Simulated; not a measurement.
# Converging the field response of a BaS (001) film

Aim: a convergence study of the equivalent conductor thickness of a BaS (001) film, with the cost of each setting.

Calculated with an electronic-structure code; plane-wave DFT, PBE, built-in PAW, in the first sound run; inputs show where later runs differ.

### Step 1. The starting structure

The cell holds 10 atoms: 5 Ba and 5 S. Its edges and angles: a = 4.518 Å, b = 4.518 Å, c = 30.780 Å, α = 90.0°, β = 90.0°, γ = 90.0°. It derives from BaS (rocksalt BaS). Vacuum lies along c.

### Step 2. Run, setting first choice

The first choice: the default cutoff of 420 eV, a 6×6×1 mesh, 18 Å of vacuum, 0.1 V/Å and a tight threshold. Each later run changes one input against this one; other functionals and files bring their own cutoffs.

The input, input.yaml:

```yaml
crystal:
  lattice:
    - [4.51841233, 0.0, 0.0]
    - [0.0, 4.51841233, 0.0]
    - [0.0, 0.0, 30.78]
  atoms:
    - { symbol: Ba, position: [0.5, 0.5, 0.2923976608] }
    - { symbol: S, position: [0.0, 0.0, 0.2923976608] }
    - { symbol: Ba, position: [0.0, 0.0, 0.3961988304] }
    - { symbol: S, position: [0.5, 0.5, 0.3961988304] }
    - { symbol: Ba, position: [0.5, 0.5, 0.5] }
    - { symbol: S, position: [0.0, 0.0, 0.5] }
    - { symbol: Ba, position: [0.0, 0.0, 0.6038011696] }
    - { symbol: S, position: [0.5, 0.5, 0.6038011696] }
    - { symbol: Ba, position: [0.5, 0.5, 0.7076023392] }
    - { symbol: S, position: [0.0, 0.0, 0.7076023392] }
kpoints:
  mp_grid: { grid: [6, 6, 1] }
hamiltonian:
  xc: pbe
scf:
  occupations: { method: fixed }
  convergence: { dr2_threshold: 1.0e-10 }
efield:
  axis: 3
  dipole_correction: true
  ramp_position: 0.97
  ramp_width: 0.06
  amplitude: 0.1
output:
  write_potential: true
  write_density: true
  volumetric_format: npy
```

On the command line:

```console
$ dft run input.yaml --threads 4 --pin off --max-ram 6144MiB --backend cpu --events-out ev --progress --plain --runs-dir out
```

Numbers of over 12 decimals in the logs are rounded to 6 here.

The log of the run:

```text
Engine: dft, x86_64-unknown-linux-gnu
Pseudopotentials: kind: paw
Pseudopotential: Ba, paw, valence charge 10, recommended cutoff 420 eV (normal), Ba.paw
Pseudopotential: S, paw, valence charge 6, recommended cutoff 420 eV (normal), S.paw
Functional definition: PBE
  parameter kappa = 0.804
  parameter beta = 0.066725
  exchange = pbe_x(kappa = kappa, mu = beta*pi^2/3)
  correlation = pbe_c(beta = beta)
Crystal: 10 atoms, lattice volume = 628.406 Å³
Basis set: ecut = 420 eV, 12359 PW (Γ)
Bands: 50, of which v1, the nominal top of the filled ones, is band 40 counted from 1 (39 counted from 0)
Symmetry: 8 space group operations
k-points: 10 of 36
Non-local potential: Ba, projectors of the file, l = 0: 3, l = 1: 2, l = 2: 2, l = 3: 2
Non-local potential: S, projectors of the file, l = 0: 2, l = 1: 2, l = 2: 2
PAW form: soft (Blöchl's): semilocal exchange-correlation on the pseudo side does not see the compensation charge
PAW one-centre angular grid: Ba, 194 points (default); XC on 64 Gauss nodes
PAW one-centre angular grid: S, 110 points (default); XC on 64 Gauss nodes
Initial density: superposition of atomic densities (neutral atoms: chi_scale 0, normalization atom, screened)
Initial wavefunctions: pseudopotential atomic-orbital guess
Functional: x = pbe(κ = 0.804, μ = 0.219515), c = pbe(β = 0.066725)
SCF iter   1: F=—  HF=-34282.010976 eV  |F-HF|=—  |Δ(HF+E_count)|=         —  Δρ=2.57e-2  dr2=1.24e1  ethr=3.10e-3  p=0.186 e·Å  D=5.36e-2 V/Å  ΔV_dip=-1.65 eV  dr2_dipole=4.17e-3  V_vac-E_F(+/−)=9.65/8.48 eV  ⟨swp⟩=8.3  Hψ=2343  notcnv=0  defer=73
efield: sawtooth ramp at fractional position 0.9700 (set: `efield.ramp_position`, or a place that a band, a saddle search or an elastic batch's reference lends), width 0.0600; the density the first Hamiltonian is built on has a dipole p = 0.186 e·Å; the dipole correction subtracts the counter field D = 5.36e-2 V/Å, which shifts the + side's vacuum level by -1.65 eV against the − side's; the planar-averaged density in the ramp window peaks in size at 6.0e-8 e/Å³
preconditioner: auto → Resta (q_TF=auto, 1.935 Å⁻¹)  ε∞=2.1  [insulator: Δε(μ)=2.956 eV  Ē_g=11.619 eV  n_scr=70 (ndim 8)  ℏωp=12.4 eV  f_vac=0.414  ε∞_Penn≈2.1  vacuum switching on, ρ_ref=9.8e-3 e/Å³]
SCF iter   2: F=—  HF=-34278.500310 eV  |F-HF|=—  |Δ(HF+E_count)|=    3.51e0  Δρ=9.63e-3  dr2=8.87e-1  ethr=3.10e-3  p=0.142 e·Å  D=4.09e-2 V/Å  ΔV_dip=-1.26 eV  dr2_dipole=3.41e-4  V_vac-E_F(+/−)=6.50/4.94 eV  ⟨swp⟩=5.3  Hψ=1298  notcnv=0  defer=73  κ⁻¹=1.0e0(r=1)
SCF iter   3: F=—  HF=-34278.473099 eV  |F-HF|=—  |Δ(HF+E_count)|=   2.72e-2  Δρ=5.32e-3  dr2=2.54e-1  ethr=1.11e-3  p=0.155 e·Å  D=4.45e-2 V/Å  ΔV_dip=-1.37 eV  dr2_dipole=1.07e-4  V_vac-E_F(+/−)=5.62/4.16 eV  ⟨swp⟩=2.2  Hψ=538  notcnv=0  defer=76  κ⁻¹=1.8e-2(r=2)
SCF iter   4: F=—  HF=-34278.526592 eV  |F-HF|=—  |Δ(HF+E_count)|=   5.35e-2  Δρ=8.91e-4  dr2=6.13e-3  ethr=3.17e-4  p=0.142 e·Å  D=4.08e-2 V/Å  ΔV_dip=-1.26 eV  dr2_dipole=1.95e-4  V_vac-E_F(+/−)=4.82/3.25 eV  ⟨swp⟩=4.1  Hψ=762  notcnv=0  defer=78  κ⁻¹=1.2e-3(r=3)
SCF iter   5: F=—  HF=-34278.532680 eV  |F-HF|=—  |Δ(HF+E_count)|=   6.09e-3  Δρ=4.72e-4  dr2=1.19e-3  ethr=7.66e-6  p=0.151 e·Å  D=4.35e-2 V/Å  ΔV_dip=-1.34 eV  dr2_dipole=2.15e-5  V_vac-E_F(+/−)=4.76/3.28 eV  ⟨swp⟩=5.0  Hψ=826  notcnv=0  defer=81  κ⁻¹=2.0e-4(r=4)
SCF iter   6: F=—  HF=-34278.534477 eV  |F-HF|=—  |Δ(HF+E_count)|=   1.80e-3  Δρ=1.34e-4  dr2=1.08e-4  ethr=1.48e-6  p=0.149 e·Å  D=4.28e-2 V/Å  ΔV_dip=-1.32 eV  dr2_dipole=3.13e-6  V_vac-E_F(+/−)=4.78/3.27 eV  ⟨swp⟩=3.8  Hψ=872  notcnv=0  defer=80  κ⁻¹=3.1e-5(r=5)
SCF iter   7: F=—  HF=-34278.534715 eV  |F-HF|=—  |Δ(HF+E_count)|=   2.38e-4  Δρ=4.25e-5  dr2=1.07e-5  ethr=1.35e-7  p=0.150 e·Å  D=4.31e-2 V/Å  ΔV_dip=-1.33 eV  dr2_dipole=1.52e-7  V_vac-E_F(+/−)=4.78/3.29 eV  ⟨swp⟩=2.0  Hψ=838  notcnv=0  defer=80  κ⁻¹=1.4e-6(r=6)
SCF iter   8: F=—  HF=-34278.534743 eV  |F-HF|=—  |Δ(HF+E_count)|=   2.83e-5  Δρ=1.52e-5  dr2=1.39e-6  ethr=1.34e-8  p=0.149 e·Å  D=4.30e-2 V/Å  ΔV_dip=-1.32 eV  dr2_dipole=1.37e-8  V_vac-E_F(+/−)=4.78/3.29 eV  ⟨swp⟩=2.7  Hψ=850  notcnv=0  defer=77  κ⁻¹=3.2e-7(r=7)
SCF iter   9: F=—  HF=-34278.534979 eV  |F-HF|=—  |Δ(HF+E_count)|=   2.36e-4  Δρ=4.41e-6  dr2=1.28e-7  ethr=1.74e-9  p=0.149 e·Å  D=4.30e-2 V/Å  ΔV_dip=-1.32 eV  dr2_dipole=1.75e-10  V_vac-E_F(+/−)=4.78/3.29 eV  ⟨swp⟩=2.0  Hψ=840  notcnv=0  defer=74  κ⁻¹=8.8e-9(r=8)
SCF iter  10: F=—  HF=-34278.534979 eV  |F-HF|=—  |Δ(HF+E_count)|=   1.92e-7  Δρ=1.71e-6  dr2=3.66e-8  ethr=1.60e-10  p=0.149 e·Å  D=4.30e-2 V/Å  ΔV_dip=-1.32 eV  dr2_dipole=1.28e-10  V_vac-E_F(+/−)=4.78/3.29 eV  ⟨swp⟩=2.0  Hψ=807  notcnv=0  defer=74  κ⁻¹=2.1e-7(r=8)
SCF iter  11: F=—  HF=-34278.534979 eV  |F-HF|=—  |Δ(HF+E_count)|=   4.83e-9  Δρ=4.31e-7  dr2=1.49e-9  ethr=4.57e-11  p=0.149 e·Å  D=4.30e-2 V/Å  ΔV_dip=-1.32 eV  dr2_dipole=5.01e-12  V_vac-E_F(+/−)=4.78/3.29 eV  ⟨swp⟩=2.0  Hψ=631  notcnv=0  defer=74  κ⁻¹=3.0e-8(r=8)
SCF iter  12: F=—  HF=-34278.534979 eV  |F-HF|=—  |Δ(HF+E_count)|=   1.46e-9  Δρ=1.91e-7  dr2=1.66e-10  ethr=1.86e-12  p=0.149 e·Å  D=4.30e-2 V/Å  ΔV_dip=-1.32 eV  dr2_dipole=3.39e-13  V_vac-E_F(+/−)=4.78/3.29 eV  ⟨swp⟩=2.2  Hψ=751  notcnv=0  defer=74  κ⁻¹=9.9e-8(r=8)
SCF iter  13: F=-34278.534979 eV  HF=-34278.534979 eV  |F-HF|=2.91e-11  |Δ(HF+E_count)|=  3.78e-10  Δρ=7.67e-8  dr2=2.64e-11  ethr=1.00e-12  p=0.149 e·Å  D=4.30e-2 V/Å  ΔV_dip=-1.32 eV  dr2_dipole=2.30e-14  V_vac-E_F(+/−)=4.78/3.29 eV  ⟨swp⟩=23.4  Hψ=3072  notcnv=0
SCF 1 converged in 13 iterations: F = -34278.534979 eV  dr2 = 2.64e-11
  greatest PAW one-centre occupation: 0.955 electrons in one spin orbital (limit 2), on the Ba atom at site 6 (counted from 0), in its partial waves of l = 0
WARN: The output density's exchange-correlation potential varies sharply where the density is thin. Do not read a vacuum level from v_tot or v_xc, or from such a field of the output density. On a cell that repeats whose density bears no net charge and no dipole along the vacuum's axis use v_es (v_loc + v_h of the components); under efield.dipole_correction with no amplitude use v_es + v_field, which holds any externa [...]
SCF converged after 13 iterations
Stability not checked: this state was not tested for a lower state beside it, because the mixer in use, unlike msr1, does not test its closes by its own steps (another_mixer; see scf.mixing.algorithm and scf.lower_state_search)
Free energy (F): -34278.534979 eV
Harris-Foulkes:  -34278.534979 eV  (|F-HF|=2.91e-11)
Internal energy: -34278.534979 eV  (E = F + TS)
E sigma→0 (E₀):  -34278.534979 eV
Fermi energy:    1.191409 eV
Dipole field:    D = 0.043030 V/Å  (p = 0.149434 e·Å, saw-weighted, corrected)
Work function:   not extracted (applied field tilts the vacuum); planar V_es + V_field profile in the machine report
Levels:          The Fermi level and band energies are counted from a zero that moves with the ramp; work functions are not
--- Per-component energies (eV) ---
  E_band       = -645.979165
  E_kinetic    = 1378.778100
  E_local      = -36728.362222  (includes V_loc(G=0)·N_el)
  E_nonlocal   = 425.630058
  E_hartree    = 17801.883117
  E_xc         = -1331.654097
  E_vxc        = -1122.393691  (∫ρ·V_xc dr)
  E_paw        = -29130.390885  (= ΣΔE_a)
  E_vpaw       = -203.389200  (= ΣTr[D̂ρ^β])
  E_aug_tail   = -0.000000  (compensation charges beyond the density's cutoff)
  E_efield     = -0.011728  (sawtooth field / dipole correction)
  E_vefield    = -0.008513  (∫n·V_field dr)
  E_ewald      = 13305.592679
  E_smearing   = -0.000000  (= −TS)
  E_closure    = 0.000000  (closes the sum)
  Σ components = -34278.534979   (vs F -34278.534979, Δ=0.00e0)
--- Band table (eV; the first three rows and the last of 10) ---
  k-point 0: bands = [... 36 lower, 0.9423, 0.9423, 1.1914, 1.1914, 3.1823, 3.4499, 3.8060, 3.8540, ... 6 higher]
  k-point 1: bands = [... 36 lower, 0.6686, 0.7195, 0.8326, 0.9200, 3.7202, 3.9658, 4.0668, 4.2914, ... 6 higher]
  k-point 2: bands = [... 36 lower, 0.3361, 0.4570, 0.4755, 0.7250, 4.5621, 4.9634, 5.0170, 5.1496, ... 6 higher]
  k-point 9: bands = [... 36 lower, 0.7295, 0.9465, 0.9465, 1.0055, 3.3604, 3.3604, 4.0322, 4.0322, ... 6 higher]
```

Wall time 9.3 s (4 threads of Intel Xeon Platinum 8559C (Emerald Rapids), shared host); peak memory 1.2 GiB; 31 s of CPU time.

Numbers from this step:

```
gap on the k-mesh                       : 1.991 eV
dipole along the normal                 : 0.1494 e·Å
equivalent conductor thickness p/(ε₀AE) : 13.24 Å
```

Running mean over 3.195 Å of the planar mean, with the applied field; the ramp of the sawtooth is left out. Table of electron's electrostatic potential energy less the highest filled level by z:

z (Å), electron's electrostatic potential energy less the highest filled level (eV) and a bar from the least value:
```
        4       3.59 ##########################
        5       3.68 ##########################
        6       3.66 ##########################
        7       2.20 ####################
        8      -1.42 ####
        9      -2.32 
       10      -2.31 
       11      -2.29 
       12      -2.30 
       13      -2.30 
       14      -2.29 
       15      -2.28 
       16      -2.26 
       17      -2.23 
       18      -2.20 #
       19      -2.15 #
       20      -2.11 #
       21      -2.09 #
       22      -2.02 #
       23      -0.43 ########
       24       3.27 ########################
       25       4.30 #############################
       26       4.46 ##############################
       27       4.57 ##############################
```

The dipole corresponds to a conductor 13.245 Å thick.

### Step 3. Run, box 30.8 Å

Changes to input.yaml since step 2:

```diff
@@ -29,2 +29,4 @@
   amplitude: 0.1
+basis:
+  ecutwfc: "250 eV"
 output:
```

The log of the run:

```text
Warning: basis.ecutwfc = 250 eV is below the records' recommended 420 eV, and the density's cutoff is lower with it unless basis.ecutrho_ratio is high enough to keep the records' density cutoff: compare with a run at a higher cutoff
[...]
Crystal: 10 atoms, lattice volume = 628.406 Å³
Basis set: ecut = 250 eV, 5619 PW (Γ)
[...]
k-point 0: bands = [... 36 lower, 0.9467, 0.9467, 1.1962, 1.1962, 3.1888, 3.4576, 3.8153, 3.8564, ... 6 higher]
  k-point 1: bands = [... 36 lower, 0.6713, 0.7227, 0.8354, 0.9231, 3.7286, 3.9755, 4.0688, 4.3028, ... 6 higher]
  k-point 2: bands = [... 36 lower, 0.3364, 0.4581, 0.4774, 0.7264, 4.5647, 4.9726, 5.0304, 5.1593, ... 6 higher]
  k-point 9: bands = [... 36 lower, 0.7303, 0.9477, 0.9477, 1.0079, 3.3672, 3.3672, 4.0413, 4.0413, ... 6 higher]
[key lines of the parts left out:]
SCF converged after 13 iterations
Free energy (F): -34277.758116 eV
Fermi energy:    1.196194 eV
Dipole field:    D = 0.043014 V/Å  (p = 0.149377 e·Å, saw-weighted, corrected)
```

The job ended after 3 s (4 threads; peak memory 0.75 GiB).

The dipole corresponds to a conductor 13.240 Å thick, -0.04 % from the first choice, at 0.37 times its CPU time.

### Step 4. Run, box 30.8 Å (run 2)

Changes to input.yaml since step 3:

```diff
@@ -30,3 +30,3 @@
 basis:
-  ecutwfc: "250 eV"
+  ecutwfc: "330 eV"
 output:
```

The log of the run:

```text
[...]
Crystal: 10 atoms, lattice volume = 628.406 Å³
Basis set: ecut = 330 eV, 8563 PW (Γ)
Bands: 50, of which v1, the nominal top of the filled ones, is band 40 counted from 1 (39 counted from 0)
Symmetry: 8 space group operations
k-points: 10 of 36
[...]
k-point 0: bands = [... 36 lower, 0.9424, 0.9424, 1.1916, 1.1916, 3.1831, 3.4507, 3.8068, 3.8538, ... 6 higher]
  k-point 1: bands = [... 36 lower, 0.6687, 0.7196, 0.8328, 0.9201, 3.7210, 3.9667, 4.0667, 4.2924, ... 6 higher]
  k-point 2: bands = [... 36 lower, 0.3361, 0.4571, 0.4756, 0.7251, 4.5623, 4.9644, 5.0182, 5.1505, ... 6 higher]
  k-point 9: bands = [... 36 lower, 0.7296, 0.9467, 0.9467, 1.0058, 3.3612, 3.3612, 4.0330, 4.0330, ... 6 higher]
[key lines of the parts left out:]
SCF converged after 13 iterations
Free energy (F): -34278.509602 eV
Fermi energy:    1.191563 eV
Dipole field:    D = 0.043030 V/Å  (p = 0.149435 e·Å, saw-weighted, corrected)
```

Wall time 4.8 s (4 threads); peak memory 0.92 GiB; 18 s of CPU time.

The dipole corresponds to a conductor 13.245 Å thick, +0.00 % from the first choice, at 0.60 times its CPU time.

### Step 5. Single point, box 30.8 Å

Changes to input.yaml since step 4:

```diff
@@ -30,3 +30,3 @@
 basis:
-  ecutwfc: "330 eV"
+  ecutwfc: "600 eV"
 output:
```

The log of the run:

```text
[...]
Crystal: 10 atoms, lattice volume = 628.406 Å³
Basis set: ecut = 600 eV, 20847 PW (Γ)
Bands: 50, of which v1, the nominal top of the filled ones, is band 40 counted from 1 (39 counted from 0)
Symmetry: 8 space group operations
k-points: 10 of 36
[...]
k-point 0: bands = [... 36 lower, 0.9422, 0.9422, 1.1913, 1.1913, 3.1822, 3.4498, 3.8059, 3.8528, ... 6 higher]
  k-point 1: bands = [... 36 lower, 0.6685, 0.7194, 0.8326, 0.9199, 3.7200, 3.9656, 4.0656, 4.2913, ... 6 higher]
  k-point 2: bands = [... 36 lower, 0.3360, 0.4569, 0.4754, 0.7249, 4.5610, 4.9630, 5.0169, 5.1491, ... 6 higher]
  k-point 9: bands = [... 36 lower, 0.7294, 0.9464, 0.9464, 1.0055, 3.3603, 3.3603, 4.0321, 4.0321, ... 6 higher]
[key lines of the parts left out:]
SCF converged after 13 iterations
Free energy (F): -34278.536358 eV
Fermi energy:    1.191322 eV
Dipole field:    D = 0.043033 V/Å  (p = 0.149444 e·Å, saw-weighted, corrected)
```

Run time: 12 s. Hardware: 4 threads; peak memory 1.7 GiB.

The dipole corresponds to a conductor 13.245 Å thick, +0.01 % from the first choice, at 1.6 times its CPU time.

### Step 6. Single point, box 30.8 Å (run 2)

Changes to input.yaml since step 5:

```diff
@@ -17,3 +17,3 @@
 kpoints:
-  mp_grid: { grid: [6, 6, 1] }
+  mp_grid: { grid: [1, 1, 1] }
 hamiltonian:
@@ -29,4 +29,2 @@
   amplitude: 0.1
-basis:
-  ecutwfc: "600 eV"
 output:
```

The log of the run:

```text
[...]
Crystal: 10 atoms, lattice volume = 628.406 Å³
Basis set: ecut = 420 eV, 12359 PW (Γ)
Bands: 50, of which v1, the nominal top of the filled ones, is band 40 counted from 1 (39 counted from 0)
Symmetry: 8 space group operations
k-points: 1
[...]
Internal energy: -34264.447073 eV  (E = F + TS)
E sigma→0 (E₀):  -34264.447073 eV
Fermi energy:    1.581791 eV
Dipole field:    D = 0.048035 V/Å  (p = 0.166816 e·Å, saw-weighted, corrected)
Work function:   not extracted (applied field tilts the vacuum); planar V_es + V_field profile in the machine report
[...]
--- Band table (eV) ---
  k-point 0: bands = [... 36 lower, 1.3920, 1.3920, 1.5818, 1.5818, 3.0422, 3.3398, 3.7004, 3.9230, ... 6 higher]
[key lines of the parts left out:]
SCF converged after 13 iterations
Free energy (F): -34264.447073 eV
```

The job ended after 0.98 s (4 threads; peak memory 0.58 GiB; 3 s of CPU time).

The dipole corresponds to a conductor 14.785 Å thick, +11.63 % from the first choice, at 0.096 times its CPU time.

### Step 7. Single point, box 30.8 Å (run 3)

Changes to input.yaml since step 6:

```diff
@@ -17,3 +17,3 @@
 kpoints:
-  mp_grid: { grid: [1, 1, 1] }
+  mp_grid: { grid: [2, 2, 1] }
 hamiltonian:
```

The log of the run:

```text
[...]
Crystal: 10 atoms, lattice volume = 628.406 Å³
Basis set: ecut = 420 eV, 12359 PW (Γ)
Bands: 50, of which v1, the nominal top of the filled ones, is band 40 counted from 1 (39 counted from 0)
Symmetry: 8 space group operations
k-points: 3 of 4
[...]
Work function:   not extracted (applied field tilts the vacuum); planar V_es + V_field profile in the machine report
[...]
--- Band table (eV) ---
  k-point 0: bands = [... 36 lower, 1.0195, 1.0195, 1.2546, 1.2546, 3.1952, 3.4591, 3.8127, 3.8619, ... 6 higher]
  k-point 1: bands = [... 36 lower, 0.3371, 0.3416, 0.4722, 0.7275, 5.0333, 5.3997, 5.4734, 5.6393, ... 6 higher]
  k-point 2: bands = [... 36 lower, 0.7956, 1.0035, 1.0035, 1.0684, 3.3643, 3.3643, 4.0342, 4.0342, ... 6 higher]
[key lines of the parts left out:]
SCF converged after 13 iterations
Free energy (F): -34277.878719 eV
Fermi energy:    1.254615 eV
Dipole field:    D = 0.043651 V/Å  (p = 0.151590 e·Å, saw-weighted, corrected)
```

The job ended after 1.8 s (4 threads; peak memory 0.95 GiB).

The dipole corresponds to a conductor 13.436 Å thick, +1.44 % from the first choice, at 0.20 times its CPU time.

### Step 8. Single point, box 30.8 Å (run 4)

Changes to input.yaml since step 7:

```diff
@@ -17,3 +17,3 @@
 kpoints:
-  mp_grid: { grid: [2, 2, 1] }
+  mp_grid: { grid: [3, 3, 1] }
 hamiltonian:
```

The log of the run:

```text
[...]
Crystal: 10 atoms, lattice volume = 628.406 Å³
Basis set: ecut = 420 eV, 12359 PW (Γ)
Bands: 50, of which v1, the nominal top of the filled ones, is band 40 counted from 1 (39 counted from 0)
Symmetry: 8 space group operations
k-points: 3 of 9
[...]
Work function:   not extracted (applied field tilts the vacuum); planar V_es + V_field profile in the machine report
[...]
--- Band table (eV) ---
  k-point 0: bands = [... 36 lower, 0.9530, 0.9530, 1.2007, 1.2007, 3.1841, 3.4514, 3.8073, 3.8553, ... 6 higher]
  k-point 1: bands = [... 36 lower, 0.3428, 0.4650, 0.4834, 0.7322, 4.5627, 4.9629, 5.0193, 5.1500, ... 6 higher]
  k-point 2: bands = [... 36 lower, 0.6094, 0.7161, 0.8719, 0.9348, 3.6588, 4.3106, 4.3273, 4.8136, ... 6 higher]
[key lines of the parts left out:]
SCF converged after 13 iterations
Free energy (F): -34278.469748 eV
Fermi energy:    1.200686 eV
Dipole field:    D = 0.043093 V/Å  (p = 0.149653 e·Å, saw-weighted, corrected)
```

The job ended after 2.7 s (4 threads; peak memory 0.84 GiB).

The dipole corresponds to a conductor 13.264 Å thick, +0.15 % from the first choice, at 0.32 times its CPU time.

### Step 9. Run, box 30.8 Å (run 3)

Changes to input.yaml since step 8:

```diff
@@ -17,3 +17,3 @@
 kpoints:
-  mp_grid: { grid: [3, 3, 1] }
+  mp_grid: { grid: [12, 12, 1] }
 hamiltonian:
```

The log of the run:

```text
[...]
Crystal: 10 atoms, lattice volume = 628.406 Å³
Basis set: ecut = 420 eV, 12359 PW (Γ)
Bands: 50, of which v1, the nominal top of the filled ones, is band 40 counted from 1 (39 counted from 0)
Symmetry: 8 space group operations
k-points: 28 of 144
[...]
k-point 0: bands = [... 36 lower, 0.9422, 0.9422, 1.1913, 1.1913, 3.1823, 3.4499, 3.8060, 3.8540, ... 6 higher]
  k-point 1: bands = [... 36 lower, 0.8487, 0.8641, 1.0567, 1.1140, 3.3274, 3.5896, 3.9108, 3.9394, ... 6 higher]
  k-point 2: bands = [... 36 lower, 0.6684, 0.7194, 0.8325, 0.9199, 3.7201, 3.9658, 4.0668, 4.2914, ... 6 higher]
  k-point 27: bands = [... 36 lower, 0.7293, 0.9464, 0.9464, 1.0054, 3.3604, 3.3604, 4.0322, 4.0322, ... 6 higher]
[key lines of the parts left out:]
SCF converged after 13 iterations
Free energy (F): -34278.535289 eV
Fermi energy:    1.191266 eV
Dipole field:    D = 0.043030 V/Å  (p = 0.149433 e·Å, saw-weighted, corrected)
```

It took 21 s on 4 threads; peak memory 1.7 GiB.

The dipole corresponds to a conductor 13.244 Å thick, -0.00 % from the first choice, at 2.6 times its CPU time.

(Part 1 of 3 ends here.)

[Logs are printed without paths, hosts, clocks, repeated set-up lines and the standing remarks that a program may print on its own settings, such as how far it seeks lower states.]

[Hosts, paths, dates, database ids (printed as entryN), source tags and the programs' standing remarks are cut or masked in the printed files.]

[Maps of the electrostatic potential energy from the program leave out the sawtooth potential of an applied field or a dipole correction, so their vacuum need not be flat; planar profiles and work functions include it.]
